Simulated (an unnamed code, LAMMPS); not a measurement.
# Gaps and forces of glassy 62P2O5-14Al2O3-24BaO (mol %) (160 atoms) up the ladder of functionals, part 2 of 3

Wanted: a ladder of functionals for glassy 62P2O5-14Al2O3-24BaO (mol %) (160 atoms) at one geometry.

unnamed code; Kohn-Sham DFT, PBE, PAW (set soft_2), plane waves.

The cell: 36 P, 8 Al, 7 Ba and 109 O. The quench rate of 1000 K/ps is orders of magnitude faster than experiment. The network of bonds at the start is that of the classical potential that made the cell. Sampling is at Γ alone, for a cell whose shortest periodic width is 13 Å. No spin–orbit coupling is included.

So far. Step 3 (Plane-wave single point): The r.m.s. force component of 1.5 eV/Å and the pressure of 2.6 GPa set the scale for the differences below.

### 4. Functional HSE06

HSE06 mixes in a quarter of exact exchange at short range, which counters self-interaction, at a higher cost.

This step: Kohn-Sham DFT, HSE06, PAW (set soft_2), plane waves (unnamed code).

File input.yaml:

```yaml
crystal:
  lattice:
    - [13.0819, 0.0, 0.0]
    - [0.0, 13.0819, 0.0]
    - [0.0, 0.0, 13.0819]
  atoms:
    [... the 160 atom lines of step 3 ...]
kpoints:
  mp_grid: { grid: [1, 1, 1] }
hamiltonian:
  xc: hse06
scf:
  occupations: { method: fixed }
output:
  forces: true
  stress: true
  populations: true
  dos:
    method: { smearing: { sigma: 0.08 } }
    de: 0.1
    projected: { site_lists: { Al: [Al], Ba: [Ba], O: [O], P: [P] } }
  eigenvalues: true
```

The run is started by

```
dft run input.yaml --threads 4 --pin off --max-ram 15872MiB --backend cpu --events-out ev --progress --plain --runs-dir out
```

Output:

```text
Warning: output.stress: scf.convergence.dr2_threshold = 1e-7 eV (the SCF's general default) is looser than the 1.6e-9 eV advised for a printed stress (1e-10 eV for each atom of the cell: 160, of which 16 are counted). What an SCF threshold leaves in a stress goes as its square root, and in the free energy as the threshold itself, and one threshold admits the most on a small cell: [...]
Warning: output.stress: scf.exx.energy_threshold = 1e-6 eV is looser than the 1.6e-7 eV advised for a stress under a hybrid functional (1e-8 eV for each atom of the cell: 160, of which 16 are counted). Every SCF of the exchange loop can meet its threshold on dr2 while the loop round them stops early: [...]
[...]
davidson cushion auto → on  (no smearing: the cushion is to keep the highest requested band from converging to the state above it; pin scf.eigensolver.cushion to override)
Crystal: 160 atoms, lattice volume = 2238.785 Å³
Basis set: ecut = 420 eV, 43723 PW (Γ), exchange–correlation on 180×180×180 points (8 copies of the dense FFT grid, shifted against one another)
Bands: 624, of which v1, the nominal top of the filled ones, is band 464 counted from 1 (463 counted from 0)
Symmetry: 1 space group operations
[...]
k-points: 1
[...]
SCF iter   1: F=—  HF=-135070.628503 eV  |F-HF|=—  |Δ(HF+E_count)|=         —  Δρ=4.63e-3  dr2=8.13e-1  ethr=1.77e-3  ⟨swp⟩=14.0  Hψ=4644  notcnv=0  reapply=1
[...]
SCF iter   6: F=—  HF=-135070.500297 eV  |F-HF|=—  |Δ(HF+E_count)|=   2.96e-4  Δρ=8.81e-5  dr2=1.06e-4  ethr=4.58e-8  ⟨swp⟩=5.0  Hψ=1973  notcnv=0
SCF iter   7: F=-135070.500330 eV  HF=-135070.500324 eV  |F-HF|=5.45e-6  |Δ(HF+E_count)|=   2.74e-5  Δρ=2.94e-5  dr2=1.01e-5  ethr=1.14e-8  ⟨swp⟩=4.0  Hψ=1639  notcnv=0
SCF 1 stopped early in 7 iterations: F = -135070.500330 eV  dr2 = 1.01e-5
[...]
Exchange kernel: α = 0.2500, screened, ω = 0.2079 Å⁻¹, Wigner–Seitz truncation, v(0) = 1003.0737 eV·Å³, q-mesh 1×1×1, nearest image of the exchange supercell L = 13.08 Å, pair-density grid 64×64×64, without the augmentation charges, whose exchange is taken in its separable form (sized by the pseudopotential files, [...]
Frozen-core exchange: fock
SCF iter   1: F=—  HF=-135112.290337 eV  |F-HF|=—  |Δ(HF+E_count)|=         —  Δρ=7.88e-3  dr2=1.38e0  ethr=1.09e-8  ⟨swp⟩=18.0  Hψ=5533  notcnv=0
[...]
SCF iter   6: F=—  HF=-135112.132581 eV  |F-HF|=—  |Δ(HF+E_count)|=   1.28e-3  Δρ=2.01e-4  dr2=1.04e-3  ethr=1.09e-8  ⟨swp⟩=6.0  Hψ=2874  notcnv=0
SCF iter   7: F=-135112.132308 eV  HF=-135112.132316 eV  |F-HF|=8.81e-6  |Δ(HF+E_count)|=   2.64e-4  Δρ=3.52e-5  dr2=2.30e-5  ethr=1.09e-8  ⟨swp⟩=5.0  Hψ=2293  notcnv=0
SCF 2 stopped early in 7 iterations: F = -135112.132308 eV  dr2 = 2.30e-5
  Residual-converged pass: ⟨swp⟩=4.0  Hψ=1685  notcnv=0  max |occ|·‖R‖ = 5.8e-6 eV (tolerance 6.7e-6 eV)  dr2=2.30e-5  dr2_onsite=1.18e-6  max |Δocc| = 0.0e0
hybrid outer 1: dexx = +3.897e-1 eV, tail = 3.77e-4 eV
[...]
Frozen-core exchange: fock
SCF iter   1: F=—  HF=-135112.128007 eV  |F-HF|=—  |Δ(HF+E_count)|=         —  Δρ=3.21e-5  dr2=1.28e-5  ethr=2.03e-7  ⟨swp⟩=11.0  Hψ=1822  notcnv=0
[...]
SCF iter   5: F=-135112.128010 eV  HF=-135112.128010 eV  |F-HF|=4.16e-9  |Δ(HF+E_count)|=  3.78e-10  Δρ=7.51e-7  dr2=1.15e-8  ethr=4.12e-12 (applied; sched 3.11e-12)  ⟨swp⟩=4.0  Hψ=1596  notcnv=0
SCF 3 converged in 5 iterations: F = -135112.128010 eV  dr2 = 1.15e-8
[...]
hybrid outer 2: dexx = +5.077e-6 eV, tail = 6.13e-8 eV, Δε = 1.63e-3 eV (about 2.38e-5 eV left of the loop's levels), ΔF = 9.37e-3 eV/Å (tail 6.39e-4)
the search or the solves at the SCF's close seem to have found levels that the self-consistency loop had missed (the run counts 1). By its estimate they hold under 1e-12 electrons; where the run keeps them, the occupations were computed again with them
hybrid SCF converged: 2 outer / 12 inner (+7 warm-up), last move |dexx| = 5.08e-6 eV, tail = 6.13e-8 eV
Stability not checked: this state was not tested for a lower state beside it, because the functional holds exact exchange (a hybrid, or Hartree-Fock), whose exchange loop this test does not read (fock_operator; see scf.lower_state_search)
Free energy (F): -135112.128010 eV
Frozen-core exchange: fock
[...]
Internal energy: -135112.128010 eV  (E = F + TS)
E sigma→0 (E₀):  -135112.128010 eV
Fermi energy:    4.005476 eV
[...]
Σ components = -135112.128010   (vs F -135112.128010, Δ=0.00e0)
--- Forces (eV/Å), atoms counted from 1 ---
  atom   1  P     -2.29198711    -5.05454513    -0.61765380
  atom   2  P     -3.70807257     1.23656304     1.18770487
  atom   3  P      1.64598259    -4.25462201    -4.50485119
  atom   4  P     -0.96746856    -2.16293922     3.14619859
[...]
atom 160  O      0.83016428     1.82540377     2.78036957
  max |Σ_I F_I| component: 6.37e-4 eV/Å
--- Stress (GPa, compression-positive) ---
       -2.174573       1.477194      -0.624844
        1.477197      -4.095685      -0.293879
       -0.624840      -0.293879      -2.875479
  P = ⅓ Tr σ = -3.0486 GPa (-30.486 kbar)
--- Band table (eV) ---
[...]
--- Löwdin populations: 160 sites ---
  site symbol       q [e]
     0      P      2.7393
     1      P      2.7245
     2      P      2.7501
[...]
159      O      6.8032
  spilling = 0.016891 (of n_electrons = 928.000000)
```

The job ended after 26 min (4 threads of Arm Neoverse V1, shared host; peak memory 10 GiB).

The program notes that the exchange threshold is loose for the stress and the SCF threshold is loose for the stress.

Forces differ from the reference by 333 meV/Å r.m.s., 22 % of their size; the pressure by -5.6 GPa and the gap by +1.7 eV. It took 26 min and 19 cycles; the reference's time can't be set against it, since the two runs asked for unlike analyses.

Read from the output:

```yaml
free_energy: -135112.1280 eV
free_energy_per_atom: -844.4508 eV/atom
scf_cycles: 19
pressure: -3.049 GPa
r_m_s_force_component: 1.568 eV/Å
longest_force: 7.326 eV/Å
fermi_energy: 4.005 eV
spacing_of_highest_filled_and_lowest_empty_level: 2.533 eV
spilling_of_the_projection: 0.01689
```

Length of the force by element and coordination:

| element | coordination | atoms | mean length of the force (eV/Å) | spread | least | most |
| --- | --- | --- | --- | --- | --- | --- |
| Al | all | 8 | 2.35 | 1.23 | 0.638 | 4.48 |
| Al | 4 | 7 | 2.48 | 1.26 | 0.638 | 4.48 |
| Al | 5 | 1 | 1.44 | 0 | 1.44 | 1.44 |
| Ba | all | 7 | 1.26 | 0.314 | 0.667 | 1.60 |
| Ba | 4 | 1 | 1.19 | 0 | 1.19 | 1.19 |
| Ba | 5 | 1 | 0.667 | 0 | 0.667 | 0.667 |
| Ba | 6 | 2 | 1.48 | 0.117 | 1.36 | 1.60 |
| Ba | 7 | 1 | 0.988 | 0 | 0.988 | 0.988 |
| Ba | 9 | 2 | 1.51 | 0.0326 | 1.48 | 1.55 |
| O | all | 109 | 1.84 | 0.982 | 0.342 | 5.15 |
| O | 1 | 7 | 1.69 | 0.586 | 0.832 | 2.53 |
| O | 2 | 85 | 1.86 | 1.01 | 0.342 | 5.15 |
| O | 3 | 17 | 1.83 | 0.980 | 0.344 | 4.54 |
| P | all | 36 | 3.91 | 1.55 | 1.06 | 7.33 |
| P | 4 | 31 | 4.22 | 1.40 | 1.57 | 7.33 |
| P | 5 | 5 | 1.94 | 0.750 | 1.06 | 3.03 |

Löwdin charges by element and coordination (they lack the spilled electrons, 0.098 e an atom on average):

| element | coordination | atoms | mean charge (e) | spread | least | most |
| --- | --- | --- | --- | --- | --- | --- |
| Al | all | 8 | 1.45 | 0.0415 | 1.40 | 1.53 |
| Al | 4 | 7 | 1.45 | 0.0432 | 1.40 | 1.53 |
| Al | 5 | 1 | 1.42 | 0 | 1.42 | 1.42 |
| Ba | all | 7 | 1.82 | 0.0131 | 1.80 | 1.84 |
| Ba | 4 | 1 | 1.82 | 0 | 1.82 | 1.82 |
| Ba | 5 | 1 | 1.83 | 0 | 1.83 | 1.83 |
| Ba | 6 | 2 | 1.83 | 0.0119 | 1.82 | 1.84 |
| Ba | 7 | 1 | 1.83 | 0 | 1.83 | 1.83 |
| Ba | 9 | 2 | 1.80 | 0.003 | 1.80 | 1.80 |
| O | all | 109 | -0.836 | 0.0843 | -1.05 | -0.712 |
| O | 1 | 7 | -0.905 | 0.0372 | -0.948 | -0.844 |
| O | 2 | 85 | -0.813 | 0.0743 | -0.979 | -0.712 |
| O | 3 | 17 | -0.922 | 0.073 | -1.05 | -0.800 |
| P | all | 36 | 2.29 | 0.045 | 2.21 | 2.39 |
| P | 4 | 31 | 2.29 | 0.0479 | 2.21 | 2.39 |
| P | 5 | 5 | 2.28 | 0.015 | 2.26 | 2.31 |

States in the cell by windows of 1 eV, zero at the Fermi level; the larger projections on atomic orbitals stand beside the total:

| from (eV) | to (eV) | total | O p | P p |
| --- | --- | --- | --- | --- |
| -10 | -9 | 23.0 | 16.7 | 2.7 |
| -9 | -8 | 39.0 | 30.4 | 3.4 |
| -8 | -7 | 57.4 | 46.4 | 4.5 |
| -7 | -6 | 67.3 | 56.1 | 4.0 |
| -6 | -5 | 75.6 | 66.1 | 3.2 |
| -5 | -4 | 81.0 | 73.3 | 2.5 |
| -4 | -3 | 85.1 | 78.7 | 2.0 |
| -3 | -2 | 66.1 | 62.4 | 1.3 |
| -2 | -1 | 57.8 | 55.0 | 0.9 |
| -1 | 0 | 8.5 | 8.1 | 0.1 |
| 0 | 1 | 1.5 | 1.4 | 0.0 |
| 1 | 2 | 0.0 | 0.0 | 0.0 |
| 2 | 3 | 2.0 | 0.3 | 0.2 |
| 3 | 4 | 4.7 | 0.7 | 1.0 |
| 4 | 5 | 10.1 | 1.1 | 2.0 |

The curve was stored every 0.100 eV, coarse against its broadening of 0.08 eV, so these counts are rough.

With fixed occupations the program's Fermi level is the highest filled level; weight inside the gap is the broadening of levels at its edges.

Between -26 and -10 eV lie 334 more states.

The levels nearest the highest filled one (over half full), pooled over k-points and spins:

```csv
level less the highest filled one (eV),occupation
-1.11,2
-0.974,2
-0.925,2
-0.723,2
-0.176,2
0,2
2.53,0
3.24,0
3.48,0
3.99,0
4.19,0
4.53,0
```

### 5. Functional r2SCAN (500 eV)

The meta-GGA r2SCAN uses the kinetic energy density as well as the density and its gradient. Besides, the cutoff goes from 420 to 500 eV.

This step: Kohn-Sham DFT, r2SCAN, PAW (set soft_2), plane waves (unnamed code).

Edit input.yaml of step 4 so:

```diff
@@ -10,3 +10,3 @@
 hamiltonian:
-  xc: hse06
+  xc: r2scan
 scf:
```

Output:

```text
[...]
Crystal: 160 atoms, lattice volume = 2238.785 Å³
Basis set: ecut = 500 eV, 56667 PW (Γ), exchange–correlation on 384×384×384 points (64 copies of the dense FFT grid, shifted against one another)
Bands: 624, of which v1, the nominal top of the filled ones, is band 464 counted from 1 (463 counted from 0)
Symmetry: 1 space group operations
[...]
k-points: 1
[...]
SCF iter   1: F=—  HF=-135464.936384 eV  |F-HF|=—  |Δ(HF+E_count)|=         —  Δρ=9.96e-3  dr2=2.97e0  dr2_τ=1.56e1  ethr=1.77e-3  ⟨swp⟩=6.0  Hψ=2543  notcnv=0  defer=158
[...]
SCF iter  10: F=—  HF=-135468.343611 eV  |F-HF|=—  |Δ(HF+E_count)|=   3.72e-7  Δρ=2.42e-6  dr2=1.32e-7  dr2_τ=1.57e-8  ethr=8.12e-11  ⟨swp⟩=3.0  Hψ=1028  notcnv=0  defer=158
SCF iter  11: F=-135468.343611 eV  HF=-135468.343611 eV  |F-HF|=1.26e-8  |Δ(HF+E_count)|=   9.57e-8  Δρ=8.43e-7  dr2=1.78e-8  dr2_τ=2.09e-9  ethr=1.08e-11  ⟨swp⟩=30.0  Hψ=7405  notcnv=0
SCF 1 converged in 11 iterations: F = -135468.343611 eV  dr2 = 1.78e-8
[...]
SCF converged after 11 iterations
Free energy (F): -135468.343611 eV
[...]
Internal energy: -135468.343611 eV  (E = F + TS)
E sigma→0 (E₀):  -135468.343611 eV
Fermi energy:    4.772913 eV
[...]
Σ components = -135468.343611   (vs F -135468.343611, Δ=0.00e0)
--- Forces (eV/Å), atoms counted from 1 ---
  atom   1  P     -2.21949711    -4.91206174    -0.62794579
  atom   2  P     -3.63512475     1.19218241     1.11217299
  atom   3  P      1.59278141    -4.16437241    -4.40926530
  atom   4  P     -0.86359426    -2.09165555     3.13280878
[...]
atom 160  O      0.89079138     1.80420623     2.78095469
  max |Σ_I F_I| component: 3.10e-4 eV/Å
--- Stress (GPa, compression-positive) ---
       -1.674162       1.467204      -0.589935
        1.467196      -3.588505      -0.263498
       -0.589939      -0.263500      -2.422159
  P = ⅓ Tr σ = -2.5616 GPa (-25.616 kbar)
--- Band table (eV) ---
[...]
--- Löwdin populations: 160 sites ---
  site symbol       q [e]
     0      P      2.7395
     1      P      2.7229
     2      P      2.7496
[...]
159      O      6.8065
  spilling = 0.016779 (of n_electrons = 928.000000)
```

Wall time 2.8 min (4 threads); peak memory 6.7 GiB.

Forces differ from the reference by 245 meV/Å r.m.s., 16 % of their size; the pressure by -5.1 GPa and the gap by +0.57 eV. It took 2.8 min and 11 cycles; the reference's time can't be set against it, since the two runs asked for unlike analyses.

### 6. Functional LDA

LDA has no gradient correction and tends to overbind.

This step: Kohn-Sham DFT, LDA, PAW (set soft_2), plane waves (unnamed code).

Edit input.yaml of step 5 so:

```diff
@@ -10,3 +10,3 @@
 hamiltonian:
-  xc: r2scan
+  xc: lda
 scf:
```

Output:

```text
[...]
Crystal: 160 atoms, lattice volume = 2238.785 Å³
Basis set: ecut = 420 eV, 43723 PW (Γ)
Bands: 624, of which v1, the nominal top of the filled ones, is band 464 counted from 1 (463 counted from 0)
Symmetry: 1 space group operations
[...]
k-points: 1
[...]
SCF iter   1: F=—  HF=-131296.140926 eV  |F-HF|=—  |Δ(HF+E_count)|=         —  Δρ=1.24e-2  dr2=3.31e0  ethr=1.77e-3  ⟨swp⟩=7.0  Hψ=2523  notcnv=0  defer=158
[...]
SCF iter  10: F=—  HF=-131295.127889 eV  |F-HF|=—  |Δ(HF+E_count)|=   7.49e-8  Δρ=2.93e-6  dr2=2.38e-7  ethr=2.43e-10  ⟨swp⟩=3.0  Hψ=1145  notcnv=0  defer=157
SCF iter  11: F=-131295.127889 eV  HF=-131295.127889 eV  |F-HF|=9.49e-9  |Δ(HF+E_count)|=   1.30e-7  Δρ=1.53e-6  dr2=4.98e-8  ethr=1.08e-11  ⟨swp⟩=29.0  Hψ=6636  notcnv=0
SCF 1 converged in 11 iterations: F = -131295.127889 eV  dr2 = 4.98e-8
[...]
SCF converged after 11 iterations
Free energy (F): -131295.127889 eV
[...]
Internal energy: -131295.127889 eV  (E = F + TS)
E sigma→0 (E₀):  -131295.127889 eV
Fermi energy:    4.715858 eV
[...]
Σ components = -131295.127889   (vs F -131295.127889, Δ=0.00e0)
--- Forces (eV/Å), atoms counted from 1 ---
  atom   1  P     -2.13576881    -4.52503434    -0.63218784
  atom   2  P     -3.48513651     1.13341167     1.06706883
  atom   3  P      1.50440698    -3.97927500    -4.25225317
  atom   4  P     -0.84243454    -1.91518630     3.05955004
[...]
atom 160  O      0.83614077     1.74813731     2.63544863
  max |Σ_I F_I| component: 7.05e-5 eV/Å
--- Stress (GPa, compression-positive) ---
       -3.827526       1.429788      -0.542024
        1.429788      -5.685921      -0.311010
       -0.542024      -0.311011      -4.591834
  P = ⅓ Tr σ = -4.7018 GPa (-47.018 kbar)
--- Band table (eV) ---
[...]
--- Löwdin populations: 160 sites ---
  site symbol       q [e]
     0      P      2.8429
     1      P      2.8232
     2      P      2.8522
[...]
159      O      6.7588
  spilling = 0.017369 (of n_electrons = 928.000000)
```

Run time: 87 s. Hardware: 4 threads; peak memory 3.4 GiB.

Forces differ from the reference by 237 meV/Å r.m.s., 15 % of their size; the pressure by -7.3 GPa and the gap by +0.017 eV.

### 7. Functional PBE0

PBE0 mixes in a quarter of exact exchange at all ranges.

This step: Kohn-Sham DFT, PBE0, PAW (set soft_2), plane waves (unnamed code).

Edit input.yaml of step 6 so:

```diff
@@ -10,3 +10,3 @@
 hamiltonian:
-  xc: lda
+  xc: pbe0
 scf:
```

Output:

```text
[...]
Crystal: 160 atoms, lattice volume = 2238.785 Å³
Basis set: ecut = 420 eV, 43723 PW (Γ), exchange–correlation on 180×180×180 points (8 copies of the dense FFT grid, shifted against one another)
Bands: 624, of which v1, the nominal top of the filled ones, is band 464 counted from 1 (463 counted from 0)
Symmetry: 1 space group operations
[...]
k-points: 1
[...]
SCF iter   1: F=—  HF=-135070.630715 eV  |F-HF|=—  |Δ(HF+E_count)|=         —  Δρ=4.62e-3  dr2=8.12e-1  ethr=1.77e-3  ⟨swp⟩=14.0  Hψ=4644  notcnv=0  reapply=1
[...]
SCF iter   6: F=—  HF=-135070.502773 eV  |F-HF|=—  |Δ(HF+E_count)|=   2.96e-4  Δρ=8.81e-5  dr2=1.06e-4  ethr=4.57e-8  ⟨swp⟩=5.0  Hψ=1972  notcnv=0
SCF iter   7: F=-135070.502806 eV  HF=-135070.502801 eV  |F-HF|=5.47e-6  |Δ(HF+E_count)|=   2.76e-5  Δρ=2.94e-5  dr2=1.01e-5  ethr=1.14e-8  ⟨swp⟩=4.0  Hψ=1640  notcnv=0
SCF 1 stopped early in 7 iterations: F = -135070.502806 eV  dr2 = 1.01e-5
[...]
Frozen-core exchange: fock
SCF iter   1: F=—  HF=-135122.214255 eV  |F-HF|=—  |Δ(HF+E_count)|=         —  Δρ=7.56e-3  dr2=1.29e0  ethr=1.09e-8  ⟨swp⟩=17.0  Hψ=5524  notcnv=0
[...]
SCF iter   6: F=—  HF=-135122.204817 eV  |F-HF|=—  |Δ(HF+E_count)|=   1.40e-3  Δρ=1.53e-4  dr2=5.09e-4  ethr=1.09e-8  ⟨swp⟩=6.0  Hψ=2818  notcnv=0
SCF iter   7: F=-135122.204659 eV  HF=-135122.204669 eV  |F-HF|=1.04e-5  |Δ(HF+E_count)|=   1.47e-4  Δρ=3.76e-5  dr2=4.31e-5  ethr=1.09e-8  ⟨swp⟩=4.0  Hψ=2170  notcnv=0
SCF 2 stopped early in 7 iterations: F = -135122.204659 eV  dr2 = 4.31e-5
[...]
hybrid outer 1: dexx = +5.156e-1 eV, tail = 4.67e-4 eV
Frozen-core exchange: fock
SCF iter   1: F=—  HF=-135122.200824 eV  |F-HF|=—  |Δ(HF+E_count)|=         —  Δρ=4.19e-5  dr2=2.55e-5  ethr=2.52e-7  ⟨swp⟩=11.0  Hψ=1752  notcnv=0
[...]
SCF iter   5: F=—  HF=-135122.200833 eV  |F-HF|=—  |Δ(HF+E_count)|=   2.77e-7  Δρ=1.86e-6  dr2=3.93e-8  ethr=6.43e-12 (applied; sched 4.91e-12)  ⟨swp⟩=15.0  Hψ=2523  notcnv=0
SCF iter   6: F=-135122.200833 eV  HF=-135122.200833 eV  |F-HF|=1.95e-9  |Δ(HF+E_count)|=   1.09e-8  Δρ=3.97e-7  dr2=3.85e-9  ethr=8.33e-12 (applied; sched 4.08e-12)  ⟨swp⟩=3.0  Hψ=1496  notcnv=0
SCF 3 converged in 6 iterations: F = -135122.200833 eV  dr2 = 3.85e-9
[...]
Free energy (F): -135122.200833 eV
Frozen-core exchange: fock
[...]
Internal energy: -135122.200833 eV  (E = F + TS)
E sigma→0 (E₀):  -135122.200833 eV
Fermi energy:    3.601107 eV
[...]
Σ components = -135122.200833   (vs F -135122.200833, Δ=2.91e-11)
--- Forces (eV/Å), atoms counted from 1 ---
  atom   1  P     -2.29391478    -5.05946627    -0.61593249
  atom   2  P     -3.70990519     1.23357187     1.19388666
  atom   3  P      1.64303022    -4.25432674    -4.51317193
  atom   4  P     -0.96670055    -2.17037137     3.14515748
[...]
atom 160  O      0.82749891     1.82812085     2.78108083
  max |Σ_I F_I| component: 3.20e-4 eV/Å
--- Stress (GPa, compression-positive) ---
       -2.255789       1.476273      -0.624866
        1.476277      -4.180369      -0.294218
       -0.624860      -0.294217      -2.959778
  P = ⅓ Tr σ = -3.1320 GPa (-31.320 kbar)
--- Band table (eV) ---
[...]
--- Löwdin populations: 160 sites ---
  site symbol       q [e]
     0      P      2.7388
     1      P      2.7240
     2      P      2.7496
[...]
159      O      6.8034
  spilling = 0.016880 (of n_electrons = 928.000000)
```

Run time: 27 min. Hardware: 4 threads; peak memory 10 GiB.

Forces differ from the reference by 336 meV/Å r.m.s., 22 % of their size; the pressure by -5.7 GPa and the gap by +2.4 eV. It took 27 min and 20 cycles; the reference's time can't be set against it, since the two runs asked for unlike analyses.

(Continued in part 3 of 3.)

[Logs are printed without paths, hosts, clocks, repeated set-up lines and the standing remarks that a program may print on its own settings, such as how far it seeks lower states.]

[Hosts, paths, dates, database ids (printed as entryN), source tags and the programs' standing remarks are cut or masked in the printed files.]
